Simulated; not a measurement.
### A ladder of settings on HfO2(111) slab (54 atoms)

The cell holds 54 atoms: 18 Hf and 36 O. Cell: a = 10.776 Å, b = 7.184 Å, c = 17.332 Å, α = 90.0°, β = 90.0°, γ = 120.0°. It derives from HfO2 (fluorite-type). fluorite-type HfO2 (a = 5.08 A), (111) slab of 3 repeat layers, 3 x 2 surface cells, 10 A of vacuum; not relaxed, displaced by a Gaussian of 0.02 A. Vacuum lies along c.

| Property | Result |
| --- | --- |
| method | Kohn-Sham DFT, PBE, PAW (set soft_2), plane waves (and 3 further levels or steps) |
| program | unnamed code |
| settings of one run | cutoff 420 eV, 1×2×1 k-mesh, fixed occupations, threads 4, repeats 1×1×1 |
| cost | 5 runs, 9.1 min in all on 4 threads of Arm Neoverse V2, shared host (the runs of this entry) |
| notes | The program’s warnings: xc potential rough in thin density. At 54 atoms the run with support functions low takes roughly 4.7 times the time of plane waves (whose run also made extra analyses, so the like-for-like ratio is larger), in 15 SCF cycles against 10. The geometry was built by rule, was displaced at random and isn’t relaxed at this level: its force components are 0.42 eV/Å r.m.s. Beside vacuum, support functions can miss their usual error bounds without a warning. Spin–orbit coupling is left out, which matters for the levels of the heavy elements. |
| free energy per atom | -5620.3254 eV/atom |
| r.m.s. force component | 0.4242 eV/Å |
| spacing of highest filled and lowest empty level | 4.118 eV |
| potential in mid-vacuum, over the Fermi level | 6.399 eV |
| wall time of the 5 DFT runs | 9.1 min |

Tightening the reference moves its forces by 0.39 % with cutting off the images along the normal, within the tolerance. No finished run tests a higher cutoff or a denser k-mesh on its own, so convergence there is open. Of the other numerical variants, support functions low (0.29 %) stays within 1 % of the reference. Among the changes of functional, dispersion, potentials or spin set against this reference, functional PBEsol moves the forces most, by 111 meV/Å r.m.s. (26 %).

[Hosts, paths, dates, database ids (printed as entryN), source tags and the programs' standing remarks are cut or masked in the printed files.]
